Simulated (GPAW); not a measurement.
## Nb(100): dipole along the normal against field, fitted and tested on a withheld row

System: Nb(100), 8 Nb in the cell. Cell as run: a = 3.300, b = 3.300, c = 25.550 Å, angles 90.0, 90.0, 90.0°, 8 atoms. From the study “A 8-layer slab of Nb(100) in an electric field”.

Method: GPAW, PAW setups; slab in vacuum, relaxation; induced dipole against applied field (GPAW 26.7.0). Settings shared by all rows: cutoff 400 eV. The two faces differ by 0.12 eV, the step that the slab's dipole makes (e p/(ε0 A) gives 0.12 eV), so the dipole layer is needed. The lowest atoms were held at bulk positions, which alone makes the faces unlike. The in-plane lattice was kept as typed, which isn't the functional's own and leaves some strain; spin-orbit coupling and temperature are left out.

Computed values, one withheld:

```
field (V/Å)  dipole along the normal (e·Å)
       -0.2                        -0.1852
       -0.1                        -0.0887
      -0.05                              ?
          0                         0.0074
       0.05                         0.0556
        0.1                         0.1036
        0.2                         0.1999
        0.3                         0.2961
```

Choose a law, fit it, and give the withheld dipole along the normal (field = -0.05 V/Å).

**Law.** In a weak field the induced dipole is proportional to the field, so the points should lie on a straight line whose intercept is the permanent dipole. In symbols, p = c0 + c1 F, with dipole along the normal in e·Å.

**Fit.** Least squares on 7 rows: the means are 0.05 for F and 0.0555286 for the value; the sums about the means are Sxx = 0.175 and Sxy = 0.168425. So c1 = Sxy/Sxx = 0.962429 and c0 = 0.0555286 − c1 × 0.05 = 0.0074071.

```
field (V/Å)  computed       fit  computed − fit
       -0.2   -0.1852  -0.18508        -0.00012
       -0.1   -0.0887  -0.08884         0.00014
          0    0.0074   0.00741        -0.00001
       0.05    0.0556   0.05553         0.00007
        0.1    0.1036   0.10365        -0.00005
        0.2    0.1999   0.19989         0.00001
        0.3    0.2961   0.29614        -0.00004
```

The slope, 0.962 e Å²/V, is the response of the cell; times 14.40 eV Å it is a polarisability volume α of 13.9 Å³. Over the cell's area of 10.89 Å², 4πα/A = 16 Å, which in a slab model is d (1 − 1/ε).

**Prediction.** At field = -0.05 V/Å the law predicts -0.04071 e·Å. The computed value is -0.0407 e·Å, within one unit of its last digit of the prediction. The row lies between fitted rows, so this is an interpolation. The miss is of the size of the rounding of the printed values.

Wall times in the study that this comes from, which may hold more runs than are used here (GPAW, whole script, PBE, Nb, 8 atoms, k-mesh 10×10, cutoff 400 eV): 8 runs, 3.2 to 8.3 min each, on 1 thread of Intel Xeon 6975P-C (Granite Rapids), shared host.

[Logs are printed without paths, hosts, clocks, repeated set-up lines and the standing remarks that a program may print on its own settings, such as how far it seeks lower states.]

[Hosts, paths, dates, database ids (printed as entryN), source tags and the programs' standing remarks are cut or masked in the printed files.]
